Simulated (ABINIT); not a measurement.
## CsCdCl3 (Pm-3m): a self-consistent loop beyond G0W0, cycle by cycle

How far does self-consistency move the gap of CsCdCl3 (Pm-3m)?

Calculated with ABINIT 10.8.3; LDA and many-body steps on it, plane waves.

The database entry behind the starting cell is an old determination (1928), so it need not match the best structure at ambient conditions.

### Step 1. The starting structure

Symmetry: Pm-3m, No. 221, cubic system. The conventional cell has a = 5.200 Å, b = 5.200 Å, c = 5.200 Å, α = 90.00°, β = 90.00°, γ = 90.00°. Nearest to Cs lie 12 Cl at 3.68 Å. Cd has 6 Cl at 2.60 Å nearest. Cl has 2 Cd at 2.60 Å and 4 Cs at 3.68 Å nearest. Farther neighbours and most contacts between anions are not listed.

Structure file:

```cif
data_structure
_symmetry_space_group_name_H-M 'P 1'
_symmetry_Int_Tables_number 1
_cell_length_a 5.2000
_cell_length_b 5.2000
_cell_length_c 5.2000
_cell_angle_alpha 90.000
_cell_angle_beta 90.000
_cell_angle_gamma 90.000
_cell_volume 140.61
loop_
_atom_site_label
_atom_site_type_symbol
_atom_site_fract_x
_atom_site_fract_y
_atom_site_fract_z
_atom_site_occupancy
Cs1 Cs 0.00000 0.00000 0.00000 1
Cd2 Cd 0.50000 0.50000 0.50000 1
Cl3 Cl 0.00000 0.50000 0.50000 1
Cl4 Cl 0.50000 0.00000 0.50000 1
Cl5 Cl 0.50000 0.50000 0.00000 1
```

The cell and positions come from the Crystallography Open Database and are kept as given unless a step says otherwise. Spin-orbit coupling is left out unless a step names it.

### Step 2. Empty states on the mesh, 2×2×2 mesh, 214 bands

This step: ABINIT 10.8.3; DFT, LDA, plane waves, norm-conserving pseudopotentials.

The sums over transitions need many empty states on a uniform mesh; this step solves for them.

Input file run.abi:

```
acell 3*1.0 Angstrom
rprim 
  5.200000000000 0.000000000000 0.000000000000
  0.000000000000 5.200000000000 0.000000000000
  0.000000000000 0.000000000000 5.200000000000
ntypat 3
znucl 55 48 17
natom 5
typat 1 2 3 3 3
xred 
  0.000000000000 0.000000000000 0.000000000000
  0.500000000000 0.500000000000 0.500000000000
  0.000000000000 0.500000000000 0.500000000000
  0.500000000000 0.000000000000 0.500000000000
  0.500000000000 0.500000000000 0.000000000000
pp_dirpath "pseudos"
pseudos "Cs.upf, Cd.upf, Cl.upf"
ecut 47
ngkpt 2 2 2
nshiftk 1
shiftk 0 0 0
kptopt 1
chksymbreak 0
iscf -2
irdden 1
istwfk *1
nband 214
nbdbuf 18
tolwfr 1e-09
nstep 60
prtvol 0
indata_prefix "in"
outdata_prefix "out"
tmpdata_prefix "tmp"
```

On the command line:

```
OMP_NUM_THREADS=1 mpirun -n 4 abinit run.abi > log
```

Numbers of over 12 decimals in the logs are rounded to 6 here.

Log:

```text
.Version 10.8.3 of ABINIT. v10.8.2 released Aug 2026.

 Symmetries : space group Pm -3 m (#221); Bravais cP (primitive cubic)
[... echo of the input left out ...]
== DATASET  1 ==================================================================
-   mpi_nproc: 4, omp_nthreads: 1 (-1 if OMP is not activated)

--- !DatasetInfo
iteration_state: {dtset: 1, }
dimensions: {natom: 5, nkpt: 4, mband: 214, nsppol: 1, nspinor: 1, nspden: 1, mpw: 14604, }
cutoff_energies: {ecut:  47.0, pawecutdg:  -1.0, }
[...]
2.21200    2.21200    2.24023    2.24023    2.25560    2.25560    2.25560    2.26543
   2.30059    2.30059    2.30059    2.32531    2.32531    2.32531    2.37240    2.37243
   2.37263    2.37754    2.40168    2.40274    2.41318    2.42358
 prteigrs : prtvol=0 or 1, do not print more k-points.

== END DATASET(S) ==============================================================
================================================================================

 -outvars: echo values of variables after computation  --------
            nband         214
             nkpt           4
          spgroup         221
 [... the other variables as echoed above ...]

 Calculation completed.
```

It took 3.8 min on 4 MPI ranks of Arm Neoverse V1, shared host; peak memory 0.58 GiB; 15 min of CPU time.

This step gave:

```yaml
gap: 1.511 eV
k_of_the_valence_top: 0.5, 0.5, 0.5
k_of_the_conduction_bottom: 0, 0, 0
least_direct_gap: 2.094 eV
k_points_computed: 4
lowest_point_of_the_top_converged_band_above_the_valence_top: 59.2789 eV
```

On this mesh the gap is 1.511 eV.

The density comes from a self-consistent run that is not shown.

### Step 3. Screening, 2×2×2 mesh, 196 bands, screening to 130.6 eV

The RPA dielectric matrix is built and inverted for each q.

This step: RPA screening on LDA, plane waves, norm-conserving pseudopotentials.

Changes to run.abi since step 2:

```diff
@@ -23,10 +23,11 @@
 chksymbreak 0
-iscf -2
-irdden 1
 istwfk *1
-nband 214
-nbdbuf 18
-tolwfr 1e-09
-nstep 60
-prtvol 0
+occopt 1
+irdwfk 1
+optdriver 3
+nband 196
+ecuteps 4.8
+inclvkb 2
+awtr 1
+symchi 1
 indata_prefix "in"
```

Log:

```text
.Version 10.8.3 of ABINIT. v10.8.2 released Aug 2026.

 Symmetries : space group Pm -3 m (#221); Bravais cP (primitive cubic)
[... echo of the input left out ...]
== DATASET  1 ==================================================================
-   mpi_nproc: 4, omp_nthreads: 1 (-1 if OMP is not activated)

--- !DatasetInfo
iteration_state: {dtset: 1, }
dimensions: {natom: 5, nkpt: 4, mband: 196, nsppol: 1, nspinor: 1, nspden: 1, mpw: 14604, }
cutoff_energies: {ecut:  47.0, pawecutdg:  -1.0, }
electrons: {nelect:   5.00000000E+01, charge:   0.00000000E+00, occopt:   1.00000000E+00, tsmear:   1.00000000E-02, }

 SCREENING: Calculation of the susceptibility and dielectric matrices

 Based on a program developped by R.W. Godby, V. Olevano, G. Onida, and L. Reining.
 Incorporated in ABINIT by V. Olevano, G.-M. Rignanese, and M. Torrent.
.Using double precision arithmetic ; gwpc =  8

[... cell and pseudopotentials left out ...]
--------------------------------------------------------------------------------

 ==== K-mesh for the wavefunctions ====
 Number of points in the irreducible wedge :     4
[... list of points left out ...]
 Together with 48 symmetry operations and time-reversal symmetry
 yields     8 points in the full Brillouin Zone.

 ==== Q-mesh for the screening function ====
 Number of points in the irreducible wedge :     4
[... list of points left out ...]
 Together with 48 symmetry operations and time-reversal symmetry
 yields     8 points in the full Brillouin Zone.

 setmesh: FFT mesh size selected  =    40x   40x   40
          total number of points  =        64000

 vcoul_init : cutoff-mode = AUXILIARY_FUNCTION
 q-points for optical limit:   1
     1)      0.000010    0.000020    0.000030

- screening: taking advantage of time-reversal symmetry
- Maximum band index for partially occupied states nbvw = 25
- Remaining bands to be divided among processors   nbcw = 171
- Number of bands treated by each node ~42

 Number of electrons calculated from density =   50.0000; Expected =   50.0000
 average of density, n =  0.052694
 r_s =    1.6547
 omega_plasma =   22.1430 [eV]

 calculating chi0 at frequencies [eV] :
  1    0.000000E+00    0.000000E+00
  2    0.000000E+00    2.214304E+01

--------------------------------------------------------------------------------
  q-point number  1        q = ( 0.000000, 0.000000, 0.000000) [r.l.u.]
--------------------------------------------------------------------------------
[... chi0 elements left out ...]
 For q-point:  0.000010 0.000020 0.000030
  dielectric constant =   4.5412
  dielectric constant without local fields =   5.0021

  Average fulfillment of the sum rule on Im[epsilon] for q-point    1 :     64.48  [%]
[... wings left out ...]
  q-point number  2        q = ( 0.500000, 0.000000, 0.000000) [r.l.u.]
--------------------------------------------------------------------------------
[... chi0 elements left out ...]
  Average fulfillment of the sum rule on Im[epsilon] for q-point    2 :     70.03  [%]

 [... 2 further q-points ...]
```

Run time: 82 s. Hardware: 4 MPI ranks; peak memory 2.3 GiB; 5.5 min of CPU time.

Numbers from this step:

| Item | Value |
| --- | --- |
| ε∞ with local fields, on this mesh, along the program's q direction | 4.541 |
| the same without local fields | 5.002 |
| plasma frequency | 22.14 eV |
| plane waves in the screening matrix | 461 |

Local fields lower ε∞ by 9 %. On a Γ-centred mesh this coarse the value itself is usually too large, while a short band sum pulls it down.

### Step 4. G0W0

The self-energy is evaluated for the states that the input lists, and the levels follow from it, in one-shot runs by the linearised quasiparticle equation.

This step: G0W0 on LDA, plane waves, norm-conserving pseudopotentials.

Changes to run.abi since step 3:

```diff
@@ -26,8 +26,17 @@
 irdwfk 1
-optdriver 3
+optdriver 4
 nband 196
+gwcalctyp 0
+ecutsigx 47
+symsigma 1
+nkptgw 2
+kptgw 
+  0.5000000000 0.5000000000 0.5000000000
+  0.0000000000 0.0000000000 0.0000000000
+bdgw 
+  24 28
+  23 27
 ecuteps 4.8
-inclvkb 2
-awtr 1
-symchi 1
+irdscr 1
+ppmodel 1
 indata_prefix "in"
```

Log:

```text
.Version 10.8.3 of ABINIT. v10.8.2 released Aug 2026.

 Symmetries : space group Pm -3 m (#221); Bravais cP (primitive cubic)
[... echo of the input left out ...]
== DATASET  1 ==================================================================
-   mpi_nproc: 4, omp_nthreads: 1 (-1 if OMP is not activated)

--- !DatasetInfo
iteration_state: {dtset: 1, }
dimensions: {natom: 5, nkpt: 4, mband: 196, nsppol: 1, nspinor: 1, nspden: 1, mpw: 14604, }
cutoff_energies: {ecut:  47.0, pawecutdg:  -1.0, }
electrons: {nelect:   5.00000000E+01, charge:   0.00000000E+00, occopt:   1.00000000E+00, tsmear:   1.00000000E-02, }

 SIGMA: Calculation of the GW corrections

 Based on a program developped by R.W. Godby, V. Olevano, G. Onida, and L. Reining.
 Incorporated in ABINIT by V. Olevano, G.-M. Rignanese, and M. Torrent.
.Using double precision arithmetic ; gwpc =  8

[... cell and pseudopotentials left out ...]
--------------------------------------------------------------------------------

 ==== K-mesh for the wavefunctions ====
 Number of points in the irreducible wedge :     4
[... list of points left out ...]
 Together with 48 symmetry operations and time-reversal symmetry
 yields     8 points in the full Brillouin Zone.

 ==== Q-mesh for screening function ====
 Number of points in the irreducible wedge :     4
[... list of points left out ...]
 Together with 48 symmetry operations and time-reversal symmetry
 yields     8 points in the full Brillouin Zone.

 vcoul_init : cutoff-mode = AUXILIARY_FUNCTION
 q-points for optical limit:   1
     1)      0.000010    0.000020    0.000030
 setmesh: FFT mesh size selected  =    64x   64x   64
          total number of points  =       262144

 Number of electrons calculated from density =   50.0000; Expected =   50.0000
 average of density, n =  0.052694
 r_s =    1.6547
 omega_plasma =   22.1430 [eV]

 === KS Band Gaps ===
  >>>> For spin  1
   Minimum direct gap =   2.0937 [eV], located at k-point      :   0.0000  0.0000  0.0000
   Fundamental gap    =   1.5109 [eV], Top of valence bands at :   0.5000  0.5000  0.5000
                                       Bottom of conduction at :   0.0000  0.0000  0.0000
 SIGMA fundamental parameters:
 PLASMON POLE MODEL  1
 number of plane-waves for SigmaX                14531
 number of plane-waves for SigmaC and W            461
 number of plane-waves for wavefunctions         14531
 number of bands                                   196
 number of independent spin polarizations            1
 number of spinorial components                      1
 number of k-points in IBZ                           4
 number of q-points in IBZ                           4
 number of symmetry operations                      48
 number of k-points in BZ                            8
 number of q-points in BZ                            8
 number of frequencies for dSigma/dE                 9
 frequency step for dSigma/dE [eV]                0.25
 number of omega for Sigma on real axis              0
 max omega for Sigma on real axis  [eV]           0.00
 zcut for avoiding poles [eV]                     0.10

 EPSILON^-1 parameters (SCR file):
 dimension of the eps^-1 matrix on file            461
 dimension of the eps^-1 matrix used               461
 number of plane-waves for wavefunctions         14531
 number of bands                                   196
 number of q-points in IBZ                           4
 number of frequencies                               2
 number of real frequencies                          1
 number of imag frequencies                          1

 matrix elements of self-energy operator (all in [eV])

 Perturbative Calculation

--- !SelfEnergy_ee
iteration_state: {dtset: 1, }
kpoint     : [   0.500,    0.500,    0.500, ]
spin       : 1
KS_gap     :    5.653
QP_gap     :    7.606
Delta_QP_KS:    1.952
data: !SigmaeeData |
     Band     E0 <VxcDFT>   SigX SigC(E0)      Z dSigC/dE  Sig(E)    E-E0       E
       24   1.681 -17.254 -21.080   2.802   0.792  -0.263 -18.065  -0.811   0.870
       25   1.681 -17.254 -21.080   2.802   0.792  -0.263 -18.065  -0.811   0.870
       26   7.334  -9.931  -5.011  -3.552   0.834  -0.199  -8.790   1.141   8.475
       27   7.334  -9.931  -5.011  -3.552   0.834  -0.199  -8.790   1.141   8.475
       28   7.334  -9.931  -5.011  -3.552   0.834  -0.199  -8.790   1.141   8.475

--- !SelfEnergy_ee
iteration_state: {dtset: 1, }
kpoint     : [   0.000,    0.000,    0.000, ]
spin       : 1
KS_gap     :    2.094
QP_gap     :    4.553
Delta_QP_KS:    2.459
data: !SigmaeeData |
     Band     E0 <VxcDFT>   SigX SigC(E0)      Z dSigC/dE  Sig(E)    E-E0       E
       23   1.098 -14.307 -18.491   2.802   0.786  -0.272 -15.393  -1.086   0.012
       24   1.098 -14.307 -18.491   2.802   0.786  -0.272 -15.393  -1.086   0.012
       25   1.098 -14.307 -18.491   2.802   0.786  -0.272 -15.393  -1.086   0.012
       26   3.192 -13.086  -8.162  -3.256   0.823  -0.215 -11.713   1.373   4.565
       27   7.246  -7.982  -3.357  -3.491   0.847  -0.180  -7.021   0.961   8.207

== END DATASET(S) ==============================================================
================================================================================

 -outvars: echo values of variables after computation  --------
           etotal      0.0000000000E+00
            nband         196
             nkpt           4
          spgroup         221
 [... the other variables as echoed above ...]

 Calculation completed.
```

Wall time 26 s (4 MPI ranks); peak memory 1.9 GiB; 1.7 min of CPU time.

This step gave:

```
G0W0 gap on the points computed              : 3.695 eV
starting gap on the mesh                     : 1.511 eV
k of the valence top                         : 0.5, 0.5, 0.5
k of the conduction bottom                   : 0, 0, 0
Z at the valence top                         : 0.792
Z at the conduction bottom                   : 0.823
least direct G0W0 gap on the computed points : 4.553 eV
```

The gap on the mesh goes from 1.51 eV to 3.70 eV, a correction of +2.18 eV.

### Step 5. evGW0, cycle 1

This step: evGW0 on LDA, plane waves, norm-conserving pseudopotentials.

Changes to run.abi since step 4:

```diff
@@ -28,12 +28,16 @@
 nband 196
-gwcalctyp 0
+gwcalctyp 10
 ecutsigx 47
 symsigma 1
-nkptgw 2
+nkptgw 4
 kptgw 
+  0.0000000000 0.0000000000 0.0000000000
+  0.5000000000 0.0000000000 0.0000000000
+  0.5000000000 0.5000000000 0.0000000000
   0.5000000000 0.5000000000 0.5000000000
-  0.0000000000 0.0000000000 0.0000000000
 bdgw 
-  24 28
-  23 27
+  9 41
+  9 41
+  9 41
+  9 41
 ecuteps 4.8
```

Log:

```text
.Version 10.8.3 of ABINIT. v10.8.2 released Aug 2026.

 Symmetries : space group Pm -3 m (#221); Bravais cP (primitive cubic)
[... echo of the input left out ...]
== DATASET  1 ==================================================================
-   mpi_nproc: 4, omp_nthreads: 1 (-1 if OMP is not activated)

--- !DatasetInfo
iteration_state: {dtset: 1, }
dimensions: {natom: 5, nkpt: 4, mband: 196, nsppol: 1, nspinor: 1, nspden: 1, mpw: 14604, }
cutoff_energies: {ecut:  47.0, pawecutdg:  -1.0, }
electrons: {nelect:   5.00000000E+01, charge:   0.00000000E+00, occopt:   1.00000000E+00, tsmear:   1.00000000E-02, }

 SIGMA: Calculation of the GW corrections

 Based on a program developped by R.W. Godby, V. Olevano, G. Onida, and L. Reining.
 Incorporated in ABINIT by V. Olevano, G.-M. Rignanese, and M. Torrent.
.Using double precision arithmetic ; gwpc =  8

[... cell and pseudopotentials left out ...]
--------------------------------------------------------------------------------

 ==== K-mesh for the wavefunctions ====
 Number of points in the irreducible wedge :     4
[... list of points left out ...]
 Together with 48 symmetry operations and time-reversal symmetry
 yields     8 points in the full Brillouin Zone.

 ==== Q-mesh for screening function ====
 Number of points in the irreducible wedge :     4
[... list of points left out ...]
 Together with 48 symmetry operations and time-reversal symmetry
 yields     8 points in the full Brillouin Zone.

 vcoul_init : cutoff-mode = AUXILIARY_FUNCTION
 q-points for optical limit:   1
     1)      0.000010    0.000020    0.000030
 setmesh: FFT mesh size selected  =    64x   64x   64
          total number of points  =       262144

 Number of electrons calculated from density =   50.0000; Expected =   50.0000
[...]
--- !SelfEnergy_ee
iteration_state: {dtset: 1, }
kpoint     : [   0.500,    0.500,    0.000, ]
spin       : 1
KS_gap     :    6.042
QP_gap     :    8.257
Delta_QP_KS:    2.215
data: !SigmaeeData |
     Band     E_DFT   <VxcDFT>   E(N-1)  <Hhartree>   SigX  SigC[E(N-1)]    Z     dSigC/dE  Sig[E(N)]  DeltaE  E(N)_pert E(N)_diago
[...]
--- !SelfEnergy_ee
iteration_state: {dtset: 1, }
kpoint     : [   0.500,    0.500,    0.500, ]
spin       : 1
KS_gap     :    5.653
QP_gap     :    7.606
Delta_QP_KS:    1.952
data: !SigmaeeData |
     Band     E_DFT   <VxcDFT>   E(N-1)  <Hhartree>   SigX  SigC[E(N-1)]    Z     dSigC/dE  Sig[E(N)]  DeltaE  E(N)_pert E(N)_diago
[...]
40    12.860    -8.831    12.860    21.691    -3.565    -4.052     0.823    -0.215    -7.832     0.999    13.859    14.418
       41    12.860    -8.831    12.860    21.691    -3.565    -4.052     0.823    -0.215    -7.832     0.999    13.859    14.418

 New Fermi energy :        1.014438E-01 Ha ,    2.760426E+00 eV

 === QP Band Gaps ===
  >>>> For spin  1
   Minimum direct gap =   5.1434 [eV], located at k-point      :   0.0000  0.0000  0.0000
   Fundamental gap    =   4.1993 [eV], Top of valence bands at :   0.5000  0.5000  0.0000
                                       Bottom of conduction at :   0.0000  0.0000  0.0000

 writing QP data on file : out_QPS

 Convergence of QP corrections
 >>>>> For spin  1 <<<<<
.  kptgw no:  1; Maximum DeltaE = (   0.000   0.000) for band index:  8
.  kptgw no:  2; Maximum DeltaE = (   1.578   0.001) for band index:  7
.  kptgw no:  3; Maximum DeltaE = (   1.416  -0.001) for band index:  8
.  kptgw no:  4; Maximum DeltaE = (   1.436  -0.000) for band index:  7

== END DATASET(S) ==============================================================
================================================================================

 -outvars: echo values of variables after computation  --------
           etotal      0.0000000000E+00
            nband         196
             nkpt           4
          spgroup         221
 [... the other variables as echoed above ...]

 Calculation completed.
```

Wall time 5.9 min (4 MPI ranks); peak memory 4.1 GiB; 24 min of CPU time.

Numbers from this step:

* quasiparticle gap on the mesh: 4.199 eV
* gap of the density functional on the mesh: 1.511 eV
* k of the valence top: 0.5, 0.5, 0
* k of the conduction bottom: 0, 0, 0
* Z at the valence top: 0.792
* Z at the conduction bottom: 0.823
* least direct quasiparticle gap on the computed points: 5.143 eV

Against G0W0 in ABINIT (2×2×2 mesh, 196 bands, screening to 130.6 eV, Godby-Needs plasmon pole), the gap moves by +0.504 eV. This first cycle still uses the starting levels; it takes the full correction, at all points of the mesh, and its linearised value is 3.694 eV.

### Step 6. evGW0, cycle 2

The corrected levels of the last cycle go back in.

Changes to run.abi since step 5:

```diff
@@ -45,2 +45,3 @@
 ppmodel 1
+irdqps 1
 indata_prefix "in"
```

Log:

```text
.Version 10.8.3 of ABINIT. v10.8.2 released Aug 2026.

 Symmetries : space group Pm -3 m (#221); Bravais cP (primitive cubic)
[... echo of the input left out ...]
== DATASET  1 ==================================================================
-   mpi_nproc: 4, omp_nthreads: 1 (-1 if OMP is not activated)

--- !DatasetInfo
iteration_state: {dtset: 1, }
dimensions: {natom: 5, nkpt: 4, mband: 196, nsppol: 1, nspinor: 1, nspden: 1, mpw: 14604, }
cutoff_energies: {ecut:  47.0, pawecutdg:  -1.0, }
[...]
.  kptgw no:  2; Maximum DeltaE = (  -0.130   0.001) for band index: 31
.  kptgw no:  3; Maximum DeltaE = (   0.080  -0.001) for band index: 18
.  kptgw no:  4; Maximum DeltaE = (   0.088   0.000) for band index: 22

== END DATASET(S) ==============================================================
================================================================================

 -outvars: echo values of variables after computation  --------
           etotal      0.0000000000E+00
            nband         196
             nkpt           4
          spgroup         221
 [... the other variables as echoed above ...]

 Calculation completed.
```

Run time: 5.9 min. Hardware: 4 MPI ranks; peak memory 4.1 GiB.

Numbers from this step:

- quasiparticle gap on the mesh: 3.965 eV
- gap of the density functional on the mesh: 1.511 eV
- k of the valence top: 0.5, 0.5, 0
- k of the conduction bottom: 0, 0, 0
- least direct quasiparticle gap on the computed points: 4.882 eV

Against the cycle before, the gap moves by −0.234 eV.

[end of part 1 of 3]

[Paths, hosts, dates, memory and timing lines, banners, echoed tables and standing remarks are left out of the program output.]

[Logs are printed without paths, hosts, clocks, repeated set-up lines and the standing remarks that a program may print on its own settings, such as how far it seeks lower states.]

[Runs of the session that timed out or met a known fault of the program may be left out.]

[Hosts, paths, dates, database ids (printed as entryN), source tags and the programs' standing remarks are cut or masked in the printed files.]

[G0W0 gaps are taken among the corrected bands and points alone; a level outside them can change the order at an edge.]

[Where the unnamed code stands beside ABINIT at settings called matched, ABINIT's density can come from a denser mesh and the files from another edition; pairs whose starting gaps differed by over 0.03 eV were left out, so agreement reads better than it is.]
